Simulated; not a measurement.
# CsNaCaH4 (built on the sites of a database entry of Cs2CaH4): a soft mode frozen in, part 2 of 2

Aim: this structure of CsNaCaH4 (built on the sites of a database entry of Cs2CaH4) is to be tested for unstable modes, and one is followed downhill.

DFT PBE+D3(BJ), scalar-relativistic, plane waves, PAW.

So far. Step 3 (The mode frozen in, largest atomic shift 0.6 Å): The run ends at a pressure of -0.13 GPa, with forces up to 0.26 eV/Å. Step 4 (Energy along the mode, all amplitudes (two of the runs …): The lowest of the steps tried is the last one, at 0.6 Å, 3.48 meV/atom below the parent; the bottom of the well need not coincide with a step.

**5. Relaxation from the frozen mode**

Starting from the lowest point found, all atoms and the cell are let go, so that strain and other modes of the same symmetry can join in.

The input, input.yaml:

```yaml
crystal:
  lattice:
    - [-2.1944327844, 2.1944327844, 7.0405900667]
    - [2.1944327844, -2.1944327844, 7.0405900667]
    - [2.1944327844, 2.1944327844, -7.0405900667]
  atoms:
    - { symbol: Na, position: [0.6508623427, 0.6508623427, 0.0231322001] }
    - { symbol: Cs, position: [0.3461201219, 0.3461201219, -8.57407e-05] }
    - { symbol: Ca, position: [-0.0029928615, -0.0029928615, -0.0080529169] }
    - { symbol: H, position: [0.8223852961, 0.8223852961, -0.0164806099] }
    - { symbol: H, position: [0.0580395769, 0.0580395769, -0.1933365523] }
    - { symbol: H, position: [0.0285574665, 0.5064773446, 0.506861097] }
    - { symbol: H, position: [0.5064773446, 0.0285574665, 0.506861097] }
kpoints:
  mp_grid: { grid: [8, 8, 8] }
hamiltonian:
  xc: pbe
  dispersion: d3bj
scf:
  occupations: { method: fixed }
output:
  forces: true
  stress: true
  eigenvalues: true
relax:
  adjacent_minimum: "off"
  f_tol: 0.002
  max_steps: 120
  cell: { stress_tol: 0.03 }
```

The run is started by

```console
$ dft run input.yaml --threads 8 --pin off --max-ram 14336MiB --backend cpu --events-out ev --progress --plain --runs-dir out
```

Numbers of over 12 decimals in the logs are rounded to 6 here.

Output:

```text
[...]
Crystal: 7 atoms, lattice volume = 135.617 Å³
Basis set: ecut = 420 eV, 2703 PW (Γ), FFT grids on a1+a3, a2+a3, a3, exchange–correlation on 60×60×108 points (8 copies of the dense FFT grid, shifted against one another)
Bands: 23, of which v1, the nominal top of the filled ones, is band 16 counted from 1 (15 counted from 0)
Symmetry: 2 space group operations
[...]
k-points: 150 of 512 (time reversal used)
[...]
SCF iter   1: F=—  HF=-9040.030501 eV  |F-HF|=—  |Δ(HF+E_count)|=         —  Δρ=1.28e-3  dr2=3.56e-3  ethr=1.77e-3  ⟨swp⟩=4.4  Hψ=15793  notcnv=0  defer=705
[...]
SCF iter   6: F=-9040.030737 eV  HF=-9040.030737 eV  |F-HF|=2.93e-8  |Δ(HF+E_count)|=   4.63e-7  Δρ=3.85e-6  dr2=2.36e-8  ethr=3.13e-10  ⟨swp⟩=13.1  Hψ=23313  notcnv=0
SCF 1 converged in 6 iterations: F = -9040.030737 eV  dr2 = 2.36e-8
[...]
relax step   1: F+E_penalty+E_count = -9040.03073690 eV  Δ(F+E_penalty+E_count) = +0.000e0 eV  max|allowed force component| = 1.527e-1 eV/Å  Δτ_max = 0.0000 Å  P = -0.126 GPa  Ω = 135.617 Å³  (6 SCF iters, dr2 threshold 1.00e-7 eV, accepted)
Crystal: 7 atoms, lattice volume = 135.356 Å³
Basis set: ecut = 420 eV, 2685 PW (Γ), FFT grids on a1+a3, a2+a3, a3, exchange–correlation on 60×60×108 points (8 copies of the dense FFT grid, shifted against one another)
[...]
iter 1 solved again at ethr=1.26e-4 eV; its pass at ethr=3.10e-3 eV (dr2=4.04e-2 eV) is discarded
[...]
SCF iter   6: F=-9040.007297 eV  HF=-9040.007297 eV  |F-HF|=7.13e-8  |Δ(HF+E_count)|=   1.68e-6  Δρ=5.68e-6  dr2=5.28e-8  ethr=2.19e-9  ⟨swp⟩=10.6  Hψ=21347  notcnv=0
SCF 2 converged in 6 iterations: F = -9040.007297 eV  dr2 = 5.28e-8
relax step   2: F+E_penalty+E_count = -9040.00729704 eV  Δ(F+E_penalty+E_count) = +2.344e-2 eV  max|allowed force component| = 3.633e-1 eV/Å  Δτ_max = 0.1634 Å  P = +0.325 GPa  Ω = 135.356 Å³  energy of the carried Pulay correction = +8.874e-5 eV  (6 SCF iters, dr2 threshold 7.00e-7 eV, rejected (line search))
Crystal: 7 atoms, lattice volume = 135.774 Å³
Basis set: ecut = 420 eV, 2693 PW (Γ), FFT grids on a1+a3, a2+a3, a3, exchange–correlation on 60×60×108 points (8 copies of the dense FFT grid, shifted against one another)
[...]
SCF iter   9: F=-9040.061174 eV  HF=-9040.061174 eV  |F-HF|=7.28e-12  |Δ(HF+E_count)|=  2.40e-10  Δρ=8.53e-8  dr2=1.07e-11  ethr=1.00e-12  ⟨swp⟩=12.6  Hψ=24426  notcnv=0
SCF 3 converged in 9 iterations: F = -9040.061174 eV  dr2 = 1.07e-11
relax step   3: F+E_penalty+E_count = -9040.06117365 eV  Δ(F+E_penalty+E_count) = -3.044e-2 eV  max|allowed force component| = 6.560e-2 eV/Å  Δτ_max = 0.0797 Å  P = +0.010 GPa  Ω = 135.774 Å³  energy of the carried Pulay correction = -5.336e-5 eV  (9 SCF iters, accepted)
[... from here on, the SCF cycles and remarks between the steps are left out ...]
relax step   4: F+E_penalty+E_count = -9040.07216170 eV  Δ(F+E_penalty+E_count) = -1.099e-2 eV  max|allowed force component| = 5.498e-2 eV/Å  Δτ_max = 0.0502 Å  P = -0.054 GPa  Ω = 136.550 Å³  energy of the carried Pulay correction = -3.165e-4 eV  (5 SCF iters, dr2 threshold 3.83e-7 eV, accepted)
relax step   5: F+E_penalty+E_count = -9040.09737360 eV  Δ(F+E_penalty+E_count) = -2.521e-2 eV  max|allowed force component| = 6.059e-2 eV/Å  Δτ_max = 0.1471 Å  P = -0.034 GPa  Ω = 137.751 Å³  energy of the carried Pulay correction = -7.209e-4 eV  (6 SCF iters, dr2 threshold 2.41e-7 eV, accepted)
relax step   6: F+E_penalty+E_count = -9040.09939754 eV  Δ(F+E_penalty+E_count) = -2.024e-3 eV  max|allowed force component| = 1.329e-1 eV/Å  Δτ_max = 0.1909 Å  P = -0.001 GPa  Ω = 139.538 Å³  energy of the carried Pulay correction = -1.316e-3 eV  (6 SCF iters, dr2 threshold 3.03e-7 eV, accepted)
relax step   7: F+E_penalty+E_count = -9040.11666245 eV  Δ(F+E_penalty+E_count) = -1.726e-2 eV  max|allowed force component| = 4.274e-2 eV/Å  Δτ_max = 0.0817 Å  P = -0.007 GPa  Ω = 137.908 Å³  energy of the carried Pulay correction = -7.736e-4 eV  (5 SCF iters, dr2 threshold 7.00e-7 eV, accepted)
relax step   8: F+E_penalty+E_count = -9040.11776056 eV  Δ(F+E_penalty+E_count) = -1.098e-3 eV  max|allowed force component| = 7.061e-2 eV/Å  Δτ_max = 0.0532 Å  P = +0.068 GPa  Ω = 137.343 Å³  energy of the carried Pulay correction = -5.840e-4 eV  (5 SCF iters, dr2 threshold 3.13e-7 eV, accepted)
relax step   9: F+E_penalty+E_count = -9040.11939067 eV  Δ(F+E_penalty+E_count) = -1.630e-3 eV  max|allowed force component| = 2.334e-2 eV/Å  Δτ_max = 0.0226 Å  P = +0.043 GPa  Ω = 137.827 Å³  energy of the carried Pulay correction = -7.463e-4 eV  (5 SCF iters, dr2 threshold 3.12e-7 eV, accepted)
relax step  10: F+E_penalty+E_count = -9040.11942728 eV  Δ(F+E_penalty+E_count) = -3.661e-5 eV  max|allowed force component| = 1.958e-2 eV/Å  Δτ_max = 0.0126 Å  P = +0.005 GPa  Ω = 138.069 Å³  energy of the carried Pulay correction = -8.276e-4 eV  (6 SCF iters, dr2 threshold 3.40e-8 eV, accepted)
relax step  11: F+E_penalty+E_count = -9040.11953560 eV  Δ(F+E_penalty+E_count) = -1.083e-4 eV  max|allowed force component| = 1.260e-2 eV/Å  Δτ_max = 0.0064 Å  P = +0.003 GPa  Ω = 138.022 Å³  energy of the carried Pulay correction = -8.117e-4 eV  (5 SCF iters, dr2 threshold 2.40e-8 eV, accepted)
relax step  12: F+E_penalty+E_count = -9040.11957630 eV  Δ(F+E_penalty+E_count) = -4.070e-5 eV  max|allowed force component| = 2.956e-3 eV/Å  Δτ_max = 0.0041 Å  P = +0.002 GPa  Ω = 138.035 Å³  energy of the carried Pulay correction = -8.162e-4 eV  (5 SCF iters, dr2 threshold 9.92e-9 eV, accepted)
relax step  13: F+E_penalty+E_count = -9040.11957274 eV  Δ(F+E_penalty+E_count) = +3.557e-6 eV  max|allowed force component| = 4.127e-4 eV/Å  Δτ_max = 0.0009 Å  P = +0.000 GPa  Ω = 138.056 Å³  energy of the carried Pulay correction = -8.230e-4 eV  (5 SCF iters, dr2 threshold 5.46e-10 eV, accepted)
relax step  14: F+E_penalty+E_count = -9040.12179309 eV  Δ(F+E_penalty+E_count) = -2.220e-3 eV  max|allowed force component| = 4.120e-4 eV/Å  Δτ_max = 0.0000 Å  P = +0.012 GPa  Ω = 138.056 Å³  stress off target by 4.43e-2 GPa  SCF on the basis re-selected at this cell (its energy is not comparable with the rows above)  (7 SCF iters)
relax step  15: F+E_penalty+E_count = -9040.12180152 eV  Δ(F+E_penalty+E_count) = -8.424e-6 eV  max|allowed force component| = 7.075e-4 eV/Å  Δτ_max = 0.0007 Å  P = +0.007 GPa  Ω = 138.099 Å³  energy of the carried Pulay correction = -1.509e-5 eV  (4 SCF iters, dr2 threshold 4.90e-9 eV, accepted)
relax step  16: F+E_penalty+E_count = -9040.12179779 eV  Δ(F+E_penalty+E_count) = +3.730e-6 eV  max|allowed force component| = 9.706e-4 eV/Å  Δτ_max = 0.0020 Å  P = -0.004 GPa  Ω = 138.175 Å³  energy of the carried Pulay correction = -4.142e-5 eV  (7 SCF iters, accepted)
[...]
SCF iter   5: F=-9040.121841 eV  HF=-9040.121841 eV  |F-HF|=2.55e-11  |Δ(HF+E_count)|=  7.62e-10  Δρ=8.11e-8  dr2=6.10e-12  ethr=1.00e-12  ⟨swp⟩=14.2  Hψ=24630  notcnv=0
SCF 17 converged in 5 iterations: F = -9040.121841 eV  dr2 = 6.10e-12
relax step  17: F+E_penalty+E_count = -9040.12184054 eV  Δ(F+E_penalty+E_count) = -4.275e-5 eV  max|allowed force component| = 9.739e-4 eV/Å  Δτ_max = 0.0000 Å  P = -0.004 GPa  Ω = 138.175 Å³  stress off target by 9.18e-3 GPa  SCF on the basis re-selected at this cell (its energy is not comparable with the rows above)  (5 SCF iters)
[...]
SCF converged after 5 iterations
Free energy (F): -9040.121841 eV
[...]
Internal energy: -9040.121841 eV  (E = F + TS)
E sigma→0 (E₀):  -9040.121841 eV
Fermi energy:    2.207174 eV
[...]
--- Forces (eV/Å), atoms counted from 1 ---
  atom   1  Na     0.00045988     0.00045988     0.00025669
  atom   2  Cs     0.00097378     0.00097378    -0.00004192
  atom   3  Ca     0.00056823     0.00056823    -0.00079390
  atom   4  H     -0.00058491    -0.00058491     0.00052737
  atom   5  H     -0.00064313    -0.00064313     0.00061053
  atom   6  H     -0.00054609    -0.00022856    -0.00027686
  atom   7  H     -0.00022856    -0.00054609    -0.00027686
  max |Σ_I F_I| component: 5.04e-6 eV/Å
--- Stress (GPa, compression-positive) ---
       -0.001726       0.002369      -0.001313
        0.002369      -0.001726      -0.001313
       -0.001313      -0.001313      -0.008826
  P = ⅓ Tr σ = -0.0041 GPa (-0.041 kbar)
--- Band table (eV; the first three rows and the last of 150) ---
  k-point 0: bands = [... 12 lower, -0.8239, 1.2121, 1.3460, 2.0219, 6.7426, 7.0274, 7.6956, 7.7115, ... 3 higher]
  k-point 1: bands = [... 12 lower, -0.5852, 1.3344, 1.3864, 2.0626, 6.1705, 6.8201, 7.2027, 7.6986, ... 3 higher]
  k-point 2: bands = [... 12 lower, 0.0105, 1.4616, 1.4738, 2.0988, 5.5665, 6.6124, 6.6242, 7.2133, ... 3 higher]
  k-point 149: bands = [... 12 lower, -0.3331, 0.7761, 1.3392, 1.7080, 7.1450, 7.1552, 7.5927, 7.9830, ... 3 higher]
--- Relaxed structure (15 steps of the walk, 14 accepted, 2 SCFs on fresh bases) ---
  F+E_penalty+E_count = -9040.12184054 eV   max|allowed force component| = 9.739e-4 eV/Å   (the final SCF, on the basis selected at the relaxed cell)
  cell:  # Å, volume = 138.1753 Å³
    - [-1.932745, 2.456786, 6.896214]
    - [2.456786, -1.932745, 6.896214]
    - [2.026479, 2.026479, -6.732879]
  atoms:
    - { symbol: Na, position: [0.718238, 0.718238, 0.133929] }
    - { symbol: Cs, position: [0.357967, 0.357967, 0.027704] }
    - { symbol: Ca, position: [-0.014284, -0.014284, -0.029167] }
    - { symbol: H, position: [0.830054, 0.830054, 0.00381541] }
    - { symbol: H, position: [0.063192, 0.063192, -0.188078] }
    - { symbol: H, position: [-0.036518, 0.490801, 0.435348] }
    - { symbol: H, position: [0.490801, -0.036518, 0.435348] }
```

It took 91 s on 8 threads of Arm Neoverse V2, shared host; peak memory 0.83 GiB; 12 min of CPU time.

The steps of the relaxation:

```tsv
step	energy less that of the first step (eV)	largest force component (eV/Å)	pressure (GPa)	volume (Å³)
1	0.0000	0.1527	-0.13	135.62
2	0.0234	0.3633	0.33	135.36
3	-0.0304	0.0656	0.01	135.77
4	-0.0414	0.0550	-0.05	136.55
5	-0.0666	0.0606	-0.03	137.75
6	-0.0687	0.1329	0.00	139.54
7	-0.0859	0.0427	-0.01	137.91
8	-0.0870	0.0706	0.07	137.34
9	-0.0887	0.0233	0.04	137.83
10	-0.0887	0.0196	0.00	138.07
11	-0.0888	0.0126	0.00	138.02
12	-0.0888	0.0030	0.00	138.04
13	-0.0888	0.0004	0.00	138.06
14*	-0.0911	0.0004	0.01	138.06
15	-0.0911	0.0007	0.01	138.10
16	-0.0911	0.0010	0.00	138.18
17*	-0.0911	0.0010	0.00	138.18
```

Relaxation steps marked * repeat the geometry before them on a plane-wave basis chosen anew for their cell, so energy and pressure can jump there. Relaxation step 2 was tried and not accepted.

The run keeps the 2 symmetry operations that it works with, so distortions that break them were not tested.

```tsv
cell as run	before	after	change
a (Å)	7.694	7.572	-1.6 %
b (Å)	7.694	7.572	-1.6 %
c (Å)	7.694	7.317	-4.9 %
α (°)	146.86	144.97	-1.3 %
β (°)	146.86	144.97	-1.3 %
γ (°)	47.57	48.40	+1.7 %
volume (Å³/atom)	19.37	19.74	+1.9 %
```

The atoms that moved most (Å, as changes of fractional coordinates times the final cell):

```tsv
atom	dx	dy	dz	length
Na1	0.260	0.260	0.183	0.411
H6	-0.058	-0.274	-0.075	0.290
H7	-0.274	-0.058	-0.075	0.290
Cs2	0.063	0.063	-0.024	0.092
H4	0.045	0.045	-0.031	0.071
Ca3	-0.049	-0.049	-0.014	0.070
H5	0.013	0.013	0.036	0.040
```

This step gave:

```yaml
pressure: -0.004093 GPa
gap_on_the_k_mesh: 2.842 eV
volume_per_atom: 19.74 Å³
```

The distorted start has space group Cm; the relaxation ends in Cm.

**6. The new phase in its own primitive cell**

The relaxed structure is symmetrised, reduced to its primitive cell and relaxed tightly, as its phonons need.

The input, input.yaml:

```yaml
crystal:
  lattice:
    - [3.2405456946, -3.1038669347, 0.0]
    - [3.2405456946, 3.1038669347, 0.0]
    - [-2.5228715741, 0.0, 6.8687711013]
  atoms:
    - { symbol: Na, position: [0.2817624869, 0.2817624869, 0.6974542307] }
    - { symbol: Cs, position: [0.6420334044, 0.6420334044, 0.3117709356] }
    - { symbol: Ca, position: [0.01428443, 0.01428443, 0.9994015064] }
    - { symbol: H, position: [0.1699456432, 0.1699456432, 0.343706697] }
    - { symbol: H, position: [0.9368077683, 0.9368077683, 0.6855375158] }
    - { symbol: H, position: [0.0365180868, 0.5091988933, 0.9810645572] }
    - { symbol: H, position: [0.5091988933, 0.0365180868, 0.9810645572] }
kpoints:
  mp_grid: { grid: [6, 6, 4] }
hamiltonian:
  xc: pbe
  dispersion: d3bj
scf:
  occupations: { method: fixed }
output:
  forces: true
  stress: true
  eigenvalues: true
relax:
  adjacent_minimum: "off"
  f_tol: 0.001
  max_steps: 60
  cell: { stress_tol: 0.01 }
```

Output:

```text
[...]
Crystal: 7 atoms, lattice volume = 138.175 Å³
Basis set: ecut = 420 eV, 2701 PW (Γ), exchange–correlation on 60×60×100 points (8 copies of the dense FFT grid, shifted against one another)
Bands: 23, of which v1, the nominal top of the filled ones, is band 16 counted from 1 (15 counted from 0)
Symmetry: 2 space group operations
[...]
- [-2.523439, 0.0, 6.867809]
  atoms:
    - { symbol: Na, position: [0.281750, 0.281750, 0.697449] }
    - { symbol: Cs, position: [0.641851, 0.641851, 0.311809] }
    - { symbol: Ca, position: [0.014291, 0.014291, 0.999396] }
    - { symbol: H, position: [0.169990, 0.169990, 0.343678] }
    - { symbol: H, position: [0.936885, 0.936885, 0.685462] }
    - { symbol: H, position: [0.036517, 0.509266, 0.981103] }
    - { symbol: H, position: [0.509266, 0.036517, 0.981103] }
[key lines of the parts left out:]
SCF converged after 5 iterations
Free energy (F): -9040.121817 eV
Fermi energy:    2.204424 eV
P = ⅓ Tr σ = -0.0001 GPa (-0.001 kbar)
```

It took 5.7 s on 8 threads; peak memory 0.58 GiB; 42 s of CPU time.

Little changed from the start: no atom moved by 0.005 Å and no cell edge by 0.1 %.

This step gave:

```
pressure           : -8.24e-5 GPa
gap on the k-mesh  : 2.846 eV
direct gap on mesh : 3.002 eV
```

The largest force component left is 0.76 meV/Å and the pressure is 0.000 GPa, within the tolerances set. The cell now holds 19.74 Å³/atom.

**7. Summary of results**

```
unstable mode of the parent                                                      : q = (0, 0, 0), 219i cm⁻¹
depth at the lowest point sampled                                                : 3.48 meV/atom
largest atomic shift at that point                                               : 0.6 Å
space group reached (within 0.01 Å)                                              : Cm
energy gained over the parent (first relaxation, on the mesh of the frozen mode) : 16.5 meV/atom
volume per atom, phase reached                                                   : 19.7 Å³
gap on the k-mesh, phase reached                                                 : 2.85 eV
```

Along this mode the structure falls into Cm, 16.5 meV/atom below the parent. At the parent's cell the well is 3.483 meV/atom deep on the steps tried, with its lowest point at a shift of 0.6 Å. That is the last step tried, so the steps alone don't bracket the bottom of the well. Relaxing atoms and cell changes the gain by +13.01 meV/atom against the lowest step (energies at zero smearing). Most of the total comes from this relaxation. The modes of the phase reached were not computed on this path. Of the 2 patterns followed to their end from this parent, this one ends 18.8 meV/atom above the lowest, Cm. Each path keeps the symmetry of its pattern, so a lower phase may lie along a pattern not tried. Spin-orbit coupling is left out, which can matter for the heavy elements here. The starting cell was built on a prototype and not taken from a measurement, so the phase need not exist.

[Logs are printed without paths, hosts, clocks, repeated set-up lines and the standing remarks that a program may print on its own settings, such as how far it seeks lower states.]

[Hosts, paths, dates, database ids (printed as entryN), source tags and the programs' standing remarks are cut or masked in the printed files.]
